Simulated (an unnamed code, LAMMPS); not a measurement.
# Glassy 40SiO2-28Al2O3-16Li2O-16SrO (mol %) (85 atoms): cheaper and dearer calculations compared, part 2 of 3

Aim: see how far forces, energy, pressure and gap of glassy 40SiO2-28Al2O3-16Li2O-16SrO (mol %) (85 atoms) move when the settings change, and what each change costs. A setting counts as converged where the r.m.s. difference of forces stays under 1 % of the r.m.s. force.

unnamed code; Kohn-Sham DFT, PBE, PAW (set soft_2), plane waves.

The cell: 10 Si, 14 Al, 8 Li, 4 Sr and 49 O. The quench rate of 6 K/ps is orders of magnitude faster than experiment. The network of bonds at the start is that of the classical potential that made the cell. Only the Γ point is sampled, in a cell whose shortest periodic width is 11 Å.

So far. Step 4 (Cutoff 500 eV): Forces differ from the reference by 0.5 meV/Å r.m.s., 0.065 % of their size, well within a tolerance of 1 %; the energy by -2.9 meV/atom.

## 5. Functional PBE0

PBE0 mixes in a quarter of exact exchange at all ranges.

This step: Kohn-Sham DFT, PBE0, PAW (set soft_2), plane waves (unnamed code).

input.yaml reads:

```yaml
crystal:
  lattice:
    - [10.5141, 0.0, 0.0]
    - [0.0, 10.5141, 0.0]
    - [0.0, 0.0, 10.5141]
  atoms:
    [... the 85 atom lines of step 3 ...]
kpoints:
  mp_grid: { grid: [1, 1, 1] }
hamiltonian:
  xc: pbe0
scf:
  occupations: { method: fixed }
output:
  forces: true
  stress: true
  populations: intrinsic
  dos:
    method: { smearing: { sigma: 0.08 } }
    de: 0.1
    projected: { site_lists: { Al: [Al], Li: [Li], O: [O], Si: [Si], Sr: [Sr] } }
  eigenvalues: true
```

Launch:

```
dft run input.yaml --threads 4 --pin off --max-ram 8192MiB --backend cpu --events-out ev --progress --plain --runs-dir out
```

Numbers of over 12 decimals in the logs are rounded to 6 here.

The program printed:

```text
Warning: output.stress: scf.convergence.dr2_threshold = 1e-7 eV (the SCF's general default) is looser than the 1.6e-9 eV advised for a printed stress (1e-10 eV for each atom of the cell: 85, of which 16 are counted). What an SCF threshold leaves in a stress goes as its square root, and in the free energy as the threshold itself, and one threshold admits the most on a small cell: [...]
Warning: output.stress: scf.exx.energy_threshold = 1e-6 eV is looser than the 1.6e-7 eV advised for a stress under a hybrid functional (1e-8 eV for each atom of the cell: 85, of which 16 are counted). Every SCF of the exchange loop can meet its threshold on dr2 while the loop round them stops early: [...]
[...]
davidson cushion auto → on  (no smearing: the cushion is to keep the highest requested band from converging to the state above it; pin scf.eigensolver.cushion to override)
Crystal: 85 atoms, lattice volume = 1162.295 Å³
Basis set: ecut = 420 eV, 22743 PW (Γ), exchange–correlation on 144×144×144 points (8 copies of the dense FFT grid, shifted against one another)
Bands: 305, of which v1, the nominal top of the filled ones, is band 220 counted from 1 (219 counted from 0)
Symmetry: 1 space group operations
[...]
k-points: 1
[...]
SCF iter   1: F=—  HF=-57612.093862 eV  |F-HF|=—  |Δ(HF+E_count)|=         —  Δρ=1.97e-3  dr2=5.59e-2  ethr=1.77e-3  ⟨swp⟩=11.0  Hψ=1847  notcnv=0
[...]
SCF iter   4: F=-57612.110250 eV  HF=-57612.110246 eV  |F-HF|=3.48e-6  |Δ(HF+E_count)|=   2.28e-3  Δρ=2.54e-4  dr2=5.39e-4  ethr=4.54e-7  ⟨swp⟩=4.0  Hψ=951  notcnv=0
SCF 1 stopped early in 4 iterations: F = -57612.110250 eV  dr2 = 5.39e-4
[...]
Exchange kernel: α = 0.2500, full range, Wigner–Seitz truncation, v(0) = 3788.6726 eV·Å³, q-mesh 1×1×1, nearest image of the exchange supercell L = 10.51 Å, pair-density grid 54×54×54, without the augmentation charges, whose exchange is taken in its separable form (sized by the pseudopotential files, 72×72×72 at the most)
Frozen-core exchange: fock
SCF iter   1: F=—  HF=-57637.103457 eV  |F-HF|=—  |Δ(HF+E_count)|=         —  Δρ=5.98e-3  dr2=4.00e-1  ethr=1.22e-6  ⟨swp⟩=10.0  Hψ=1792  notcnv=0
[...]
iter 7 solved again at ethr=1.08e-9 eV; its pass at ethr=2.72e-8 eV (dr2=4.76e-6 eV) is discarded
SCF iter   7: F=-57637.136224 eV  HF=-57637.136223 eV  |F-HF|=1.63e-6  |Δ(HF+E_count)|=   3.36e-5  Δρ=2.84e-5  dr2=9.84e-6  ethr=1.08e-9  ⟨swp⟩=3.0  Hψ=1518  notcnv=0
SCF 2 stopped early in 7 iterations: F = -57637.136224 eV  dr2 = 9.84e-6
  Residual-converged pass: ⟨swp⟩=3.0  Hψ=799  notcnv=0  max |occ|·‖R‖ = 6.0e-6 eV (tolerance 6.7e-6 eV)  dr2=9.94e-6  dr2_onsite=7.65e-7  max |Δocc| = 0.0e0
[...]
hybrid outer 1: dexx = +1.956e-1 eV, tail = 1.83e-4 eV
[...]
Frozen-core exchange: fock
SCF iter   1: F=—  HF=-57637.135033 eV  |F-HF|=—  |Δ(HF+E_count)|=         —  Δρ=3.10e-5  dr2=7.98e-6  ethr=2.08e-7  ⟨swp⟩=7.0  Hψ=849  notcnv=0
[...]
SCF iter   5: F=-57637.135035 eV  HF=-57637.135035 eV  |F-HF|=2.18e-11  |Δ(HF+E_count)|=   1.23e-8  Δρ=3.08e-7  dr2=4.28e-9  ethr=4.52e-12 (applied; sched 2.54e-12)  ⟨swp⟩=3.0  Hψ=757  notcnv=0
SCF 3 converged in 5 iterations: F = -57637.135035 eV  dr2 = 4.28e-9
[...]
hybrid outer 2: dexx = +2.219e-6 eV, tail = 4.46e-8 eV, Δε = 1.21e-3 eV (about 2.02e-5 eV left of the loop's levels), ΔF = 2.52e-3 eV/Å (tail 2.04e-4)
hybrid SCF converged: 2 outer / 12 inner (+4 warm-up), last move |dexx| = 2.22e-6 eV, tail = 4.46e-8 eV
Stability not checked: this state was not tested for a lower state beside it, because the functional holds exact exchange (a hybrid, or Hartree-Fock), whose exchange loop this test does not read (fock_operator; see scf.lower_state_search)
Free energy (F): -57637.135035 eV
Frozen-core exchange: fock
[...]
Internal energy: -57637.135035 eV  (E = F + TS)
E sigma→0 (E₀):  -57637.135035 eV
Fermi energy:    1.662874 eV
[...]
Σ components = -57637.135035   (vs F -57637.135035, Δ=0.00e0)
--- Forces (eV/Å), atoms counted from 1 ---
  atom   1  Si    -0.43547746    -0.60488863     1.16999859
  atom   2  Si    -0.22686834    -0.81815180    -0.52013880
  atom   3  Si    -0.06781321    -0.18438572    -1.65703031
  atom   4  Si     0.14774627    -0.76790288     0.06463725
[...]
atom  85  O     -0.13760960    -0.17847080     1.12724640
  max |Σ_I F_I| component: 2.60e-4 eV/Å
--- Stress (GPa, compression-positive) ---
       -1.466917       0.415013      -0.497334
        0.415021      -0.242727       0.426763
       -0.497347       0.426759      -0.602041
  P = ⅓ Tr σ = -0.7706 GPa (-7.706 kbar)
--- Band table (eV) ---
[...]
--- intrinsic populations: 85 sites ---
  site symbol       q [e]
     0     Si      2.2386
     1     Si      2.2276
     2     Si      2.2706
[...]
84      O      7.0095
  spilling = -0.000000 (of n_electrons = 440.000000)
```

Run time: 3 min. Hardware: 4 threads of Arm Neoverse V2, shared host; peak memory 3.1 GiB.

The program notes that the exchange threshold is loose for the stress and the SCF threshold is loose for the stress.

Forces differ from the reference by 145 meV/Å r.m.s., 19 % of their size; the pressure by -4.0 GPa and the gap by +2.3 eV. It took 3 min and 16 cycles; the reference's time can't be set against it, since the two runs asked for unlike analyses.

## 6. Cutoff 600 eV

The basis is enlarged, to see how much basis error the reference still holds. It goes from 420 to 600 eV.

This step: Kohn-Sham DFT, PBE, PAW (set soft_2), plane waves (unnamed code).

input.yaml, as its differences from that of step 5:

```diff
@@ -10,3 +10,3 @@
 hamiltonian:
-  xc: pbe0
+  xc: pbe
 scf:
@@ -22 +22,3 @@
   eigenvalues: true
+basis:
+  ecutwfc: "600 eV"
```

The program printed:

```text
[...]
Crystal: 85 atoms, lattice volume = 1162.295 Å³
Basis set: ecut = 600 eV, 38641 PW (Γ), exchange–correlation on 180×180×180 points (8 copies of the dense FFT grid, shifted against one another)
Bands: 305, of which v1, the nominal top of the filled ones, is band 220 counted from 1 (219 counted from 0)
Symmetry: 1 space group operations
[...]
k-points: 1
[...]
SCF iter   1: F=—  HF=-57612.400938 eV  |F-HF|=—  |Δ(HF+E_count)|=         —  Δρ=1.98e-3  dr2=5.33e-2  ethr=1.77e-3  ⟨swp⟩=6.0  Hψ=1182  notcnv=0  defer=83
[...]
SCF iter   8: F=—  HF=-57612.412880 eV  |F-HF|=—  |Δ(HF+E_count)|=   6.58e-7  Δρ=6.76e-6  dr2=4.82e-7  ethr=3.78e-10  ⟨swp⟩=2.0  Hψ=430  notcnv=0  defer=83
SCF iter   9: F=-57612.412880 eV  HF=-57612.412880 eV  |F-HF|=1.38e-8  |Δ(HF+E_count)|=   7.91e-8  Δρ=1.40e-6  dr2=2.70e-8  ethr=2.27e-11  ⟨swp⟩=17.0  Hψ=2306  notcnv=0
SCF 1 converged in 9 iterations: F = -57612.412880 eV  dr2 = 2.70e-8
[...]
SCF converged after 9 iterations
Free energy (F): -57612.412880 eV
[...]
Internal energy: -57612.412880 eV  (E = F + TS)
E sigma→0 (E₀):  -57612.412880 eV
Fermi energy:    3.293949 eV
[...]
Σ components = -57612.412880   (vs F -57612.412880, Δ=0.00e0)
--- Forces (eV/Å), atoms counted from 1 ---
  atom   1  Si    -0.42109994    -0.59289352     1.05835517
  atom   2  Si    -0.24310945    -0.82497273    -0.51493193
  atom   3  Si    -0.02826262    -0.16500147    -1.63081996
  atom   4  Si     0.14783795    -0.75617075     0.00310323
[...]
atom  85  O     -0.12787353    -0.21087533     1.48028670
  max |Σ_I F_I| component: 2.39e-5 eV/Å
--- Stress (GPa, compression-positive) ---
        2.593418       0.436087      -0.467538
        0.436093       3.766870       0.310621
       -0.467547       0.310618       3.357693
  P = ⅓ Tr σ = 3.2393 GPa (32.393 kbar)
--- Band table (eV) ---
[...]
--- intrinsic populations: 85 sites ---
  site symbol       q [e]
     0     Si      2.3004
     1     Si      2.2917
     2     Si      2.3340
[...]
84      O      6.9708
  spilling = 0.000000 (of n_electrons = 440.000000)
```

Wall time 20 s (4 threads); peak memory 2.2 GiB; 76 s of CPU time.

Forces differ from the reference by 0.44 meV/Å r.m.s., 0.058 % of their size, well within a tolerance of 1 %; the energy by -3.3 meV/atom. It took 20 s and 9 cycles; the reference's time can't be set against it, since the two runs asked for unlike analyses.

## 7. Functional LDA

LDA has no gradient correction and tends to overbind.

This step: Kohn-Sham DFT, LDA, PAW (set soft_2), plane waves (unnamed code).

input.yaml, the sections that differ from step 6:

```yaml
hamiltonian:
  xc: lda
output:
  forces: true
  stress: true
  populations: true
  dos:
    method: { smearing: { sigma: 0.15 } }
    de: 0.1
    projected: { site_lists: { Al: [Al], Li: [Li], O: [O], Si: [Si], Sr: [Sr] } }
  eigenvalues: true
# crystal, kpoints, scf: as in step 6
# basis: removed
```

The program printed:

```text
[...]
Crystal: 85 atoms, lattice volume = 1162.295 Å³
Basis set: ecut = 420 eV, 22743 PW (Γ)
Bands: 305, of which v1, the nominal top of the filled ones, is band 220 counted from 1 (219 counted from 0)
Symmetry: 1 space group operations
[...]
k-points: 1
[...]
SCF iter   1: F=—  HF=-55979.886653 eV  |F-HF|=—  |Δ(HF+E_count)|=         —  Δρ=1.29e-2  dr2=1.82e0  ethr=1.77e-3  ⟨swp⟩=5.0  Hψ=1182  notcnv=0  defer=81
[...]
SCF iter   9: F=—  HF=-55979.335439 eV  |F-HF|=—  |Δ(HF+E_count)|=   1.08e-6  Δρ=6.65e-6  dr2=5.09e-7  ethr=3.16e-10  ⟨swp⟩=2.0  Hψ=431  notcnv=0  defer=83
SCF iter  10: F=-55979.335439 eV  HF=-55979.335439 eV  |F-HF|=6.83e-8  |Δ(HF+E_count)|=   1.38e-7  Δρ=1.64e-6  dr2=6.01e-8  ethr=2.27e-11  ⟨swp⟩=17.0  Hψ=2318  notcnv=0
SCF 1 converged in 10 iterations: F = -55979.335439 eV  dr2 = 6.01e-8
[...]
SCF converged after 10 iterations
Free energy (F): -55979.335439 eV
[...]
Internal energy: -55979.335439 eV  (E = F + TS)
E sigma→0 (E₀):  -55979.335439 eV
Fermi energy:    2.904183 eV
[...]
Σ components = -55979.335439   (vs F -55979.335439, Δ=0.00e0)
--- Forces (eV/Å), atoms counted from 1 ---
  atom   1  Si    -0.42678107    -0.59485720     1.06928374
  atom   2  Si    -0.24885348    -0.77298756    -0.52946356
  atom   3  Si    -0.04908223    -0.14728337    -1.56321867
  atom   4  Si     0.19886109    -0.68161237     0.03270641
[...]
atom  85  O     -0.09829174    -0.21621340     1.07258276
  max |Σ_I F_I| component: 1.60e-4 eV/Å
--- Stress (GPa, compression-positive) ---
       -3.841958       0.415346      -0.492119
        0.415346      -2.621129       0.415158
       -0.492119       0.415158      -3.065315
  P = ⅓ Tr σ = -3.1761 GPa (-31.761 kbar)
--- Band table (eV) ---
[...]
--- Löwdin populations: 85 sites ---
  site symbol       q [e]
     0     Si      2.3253
     1     Si      2.3169
     2     Si      2.3583
[...]
84      O      6.8657
  spilling = 0.011678 (of n_electrons = 440.000000)
```

Run time: 12 s. Hardware: 4 threads; peak memory 1.2 GiB.

Forces differ from the reference by 149 meV/Å r.m.s., 19 % of their size; the pressure by -6.4 GPa and the gap by -0.18 eV.

## 8. All settings compared

Differences are against the plane-wave reference (Kohn-Sham DFT, PBE, PAW (set soft_2), plane waves), whose r.m.s. force component is 0.768 eV/Å. Energies are set beside the reference only for runs with its functional, potentials and electron count. The program adds a Pulay correction for the finite basis to its stress, so pressure follows the cutoff otherwise than in a code without one. Times are for 4 threads of Arm Neoverse V2, shared host. The reference's time includes ELF and grids, which some other runs skip.

```
            run  Δ force, r.m.s. (meV/Å)  share of r.m.s. force (%)  Δ energy (meV/atom)  Δ pressure (GPa)  Δ gap (eV)  cycles   time  host memory (GiB)
      reference                        -                          -                    -                 -           -       9   14 s                1.3
  cutoff 500 eV                      0.5                     0.0652                -2.90            0.0097      6.0e-4       9   16 s                1.7
functional PBE0                      145                       18.9                    -             -4.01        2.35      16  3 min                3.1
  cutoff 600 eV                    0.441                     0.0575                -3.31            0.0019      5.0e-4       9   20 s                2.2
 functional LDA                      149                       19.4                    -             -6.41      -0.183      10   12 s                1.2
```

## 9. The reference in detail

The comparisons rest on this run, so its electronic structure is set out here.

Neighbours are counted within 2.27 Å (O-Al), 2.08 Å (O-Si), 2.48 Å (O-Li), 3.27 Å (O-Sr).

Length of the force by element and coordination:

```
element  coordination  atoms  mean length of the force (eV/Å)  spread  least   most
     Al           all     14                            0.899   0.302  0.478   1.55
     Li           all      8                            0.384   0.163  0.176  0.653
     Li             3      5                            0.442   0.170  0.236  0.653
     Li             4      3                            0.287  0.0857  0.176  0.385
      O           all     49                             1.39   0.640  0.360   3.34
      O             2     12                             1.16   0.523  0.360   2.38
      O             3     25                             1.27    0.58  0.385   3.34
      O             4     10                             1.86   0.693  0.407   2.67
      O             5      2                             1.81   0.101   1.71   1.91
     Si           all     10                             1.35   0.468  0.616   2.18
     Sr           all      4                            0.612   0.217  0.236  0.754
     Sr             5      1                            0.754       0  0.754  0.754
     Sr             6      1                            0.236       0  0.236  0.236
     Sr             7      1                            0.735       0  0.735  0.735
     Sr             8      1                            0.724       0  0.724  0.724
```

Löwdin charges by element and coordination (they lack the spilled electrons, 0.058 e an atom on average):

```
element  coordination  atoms  mean charge (e)  spread   least    most
     Al           all     14             1.31  0.0517    1.22    1.41
     Li           all      8            0.807  0.0291   0.772   0.854
     Li             3      5            0.794  0.0183   0.772   0.820
     Li             4      3            0.827  0.0318   0.783   0.854
      O           all     49           -0.903  0.0786   -1.13  -0.808
      O             2     12           -0.851  0.0196  -0.896  -0.813
      O             3     25           -0.876  0.0447   -1.01  -0.808
      O             4     10           -0.988  0.0537   -1.07  -0.883
      O             5      2            -1.12  0.0019   -1.13   -1.12
     Si           all     10             1.70  0.0223    1.67    1.73
     Sr           all      4             1.85  0.0118    1.83    1.86
     Sr             5      1             1.83       0    1.83    1.83
     Sr             6      1             1.86       0    1.86    1.86
     Sr             7      1             1.85       0    1.85    1.85
     Sr             8      1             1.85       0    1.85    1.85
```

Density of states as counts of states in windows of 1 eV (from the Fermi level), total and the larger projections:

```
from (eV)  to (eV)  total   O p   O s  Sr p
      -18      -17   40.5   0.3  31.5   0.4
      -17      -16   25.5   0.1  17.2   4.0
      -16      -15   24.5   0.2   5.8  17.4
      -15      -14    2.6   0.0   0.7   1.7
      -14       -9    0.0   0.0   0.0   0.0
       -9       -8    4.8   3.2   0.3   0.0
       -8       -7    8.8   6.1   0.5   0.0
       -7       -6   12.5   9.4   0.4   0.0
       -6       -5   25.4  19.7   0.5   0.0
       -5       -4   32.7  26.1   0.9   0.0
       -4       -3   42.8  36.1   1.0   0.0
       -3       -2   57.1  51.8   0.7   0.1
       -2       -1   64.1  60.3   0.4   0.1
       -1        0   44.2  42.5   0.1   0.0
        0        1    1.6   1.5   0.0   0.0
        1        3    0.0   0.0   0.0   0.0
        3        4    2.0   0.0   0.4   0.0
        4        5    3.2   0.2   0.3   0.0
```

With fixed occupations the program's Fermi level is the highest filled level; weight inside the gap is the broadening of levels at its edges.

Between -26 and -18 eV lie 29 more states.

The stored curve holds about 416 of the 440 electrons; the rest, give or take the few that broadening carries across the Fermi level, lie in deeper levels below its range.

The levels nearest the highest filled one (over half full), pooled over k-points and spins:

```
level less the highest filled one (eV)  occupation
                                -0.277           2
                                -0.261           2
                                -0.241           2
                                -0.190           2
                               -0.0994           2
                                     0           2
                                  3.69           0
                                  4.75           0
                                  4.97           0
                                  5.35           0
                                  5.57           0
                                  5.64           0
```

Electrostatic potential energy in the bc plane at fractional x = 0.195, with atoms of Si and Al and Li and Sr and O within 0.2 Å of it. With pseudopotentials it is smooth inside the atoms' cores, unlike the true potential.

Values in eV, 13 rows by 16 columns, each cell a mean:
```
  9   9   5  -4  -7  -7   3   8   7   7   8   8   6   6   8   9
  7   7   6   0  -5  -5   3   3 -12 -20  -1   7   6   5   7   8
  3   4   7   7   5   5 -12 -11 -34 -44 -14   5   5   3   6   6
  6   6   8   7   4   2   1   2  -5 -18 -18   4   8   7   8   7
  8   9   8   6  -1  -4   3   7   8 -13 -36  -2   8   9   9   9
  3   8   8   7 -11  -6   6   8   9   6  -1   2   7   9   6   2
 -6   6   8   8   6   6   7   8   9   7   4   4   1   1  -7  -7
 -7   5   7   8   9   8   7   8   9   9   9   9   6   3  -8  -6
  4   3  -4   3   8   2   2   7   8   9   9   9   9   7   4   0
  7  -3 -26  -7   7   0  -8 -16  -4   7   8   6   4   4   7   8
  8   5   0   4   8   6 -21 -44 -26   4   6  -5 -27 -22   0   7
  8   8   8   8   9   2 -22 -18  -3   6   4 -17 -44 -41  -7   6
  8   9   8   7   5  -7 -33  -4   9   9   7   0 -15 -11   3   7
```
Columns run along b (10.5 Å; values clipped at the 3rd and 97th percentile), rows up along c (10.5 Å). Atoms in or near the plane, at fractional coordinates: Si at (0.57, 0.81), Si at (0.46, 0.18), Al at (0.95, 0.45), Li at (0.15, 0.27), Sr at (0.79, 0.12), O at (0.64, 0.66), O at (0.40, 0.05).

Valence density in the bc plane at fractional x = 0.195, with atoms of Si and Al and Li and Sr and O within 0.2 Å of it. It is the smooth field of the valence electrons, not physical close to the nuclei.

Values in e/Å³, 13 rows by 16 columns, each cell a mean:
```
0.0 0.1 0.6 1.0 0.4 0.3 0.4 0.2 0.1 0.2 0.2 0.1 0.1 0.2 0.2 0.1
0.0 0.1 0.4 0.7 0.3 0.2 0.3 0.3 0.2 0.4 0.5 0.2 0.1 0.2 0.3 0.1
0.0 0.0 0.1 0.1 0.1 0.3 1.7 1.5 0.4 0.2 0.3 0.1 0.0 0.1 0.1 0.0
0.0 0.0 0.1 0.1 0.1 0.2 0.6 0.5 0.3 1.2 2.3 0.5 0.0 0.0 0.0 0.0
0.3 0.1 0.0 0.1 0.5 0.4 0.1 0.1 0.2 2.1 4.9 1.0 0.1 0.0 0.1 0.3
0.7 0.1 0.0 0.3 1.6 1.2 0.2 0.0 0.1 0.3 0.6 0.3 0.2 0.1 0.2 0.6
0.2 0.1 0.0 0.1 0.4 0.3 0.1 0.0 0.1 0.1 0.1 0.2 0.9 0.7 0.2 0.2
0.2 0.1 0.0 0.0 0.0 0.1 0.1 0.0 0.0 0.0 0.0 0.1 0.5 0.5 0.2 0.1
0.4 0.1 0.4 0.1 0.2 0.8 0.8 0.2 0.0 0.0 0.0 0.0 0.0 0.1 0.2 0.6
0.2 0.4 4.4 0.6 0.2 0.9 1.0 0.3 0.2 0.1 0.0 0.0 0.1 0.1 0.1 0.3
0.0 0.0 0.1 0.0 0.0 0.2 0.4 0.2 0.3 0.2 0.1 0.4 1.5 1.2 0.2 0.0
0.0 0.0 0.0 0.0 0.1 0.8 2.7 1.0 0.2 0.1 0.1 0.9 2.4 2.2 0.4 0.0
0.0 0.0 0.1 0.1 0.2 1.5 4.6 1.3 0.1 0.0 0.0 0.2 0.8 0.7 0.1 0.0
```
Columns run along b (10.5 Å), rows up along c (10.5 Å). Atoms in or near the plane, at fractional coordinates: Si at (0.57, 0.81), Si at (0.46, 0.18), Al at (0.95, 0.45), Li at (0.15, 0.27), Sr at (0.79, 0.12), O at (0.64, 0.66), O at (0.40, 0.05).

Mean Löwdin charges: Al +1.31, Li +0.81, O -0.90, Si +1.70, Sr +1.85 e (they miss 1.1 % of the electrons, so they add up to more than the cell's charge).

(Continued in part 3 of 3.)

[Logs are printed without paths, hosts, clocks, repeated set-up lines and the standing remarks that a program may print on its own settings, such as how far it seeks lower states.]

[Hosts, paths, dates, database ids (printed as entryN), source tags and the programs' standing remarks are cut or masked in the printed files.]
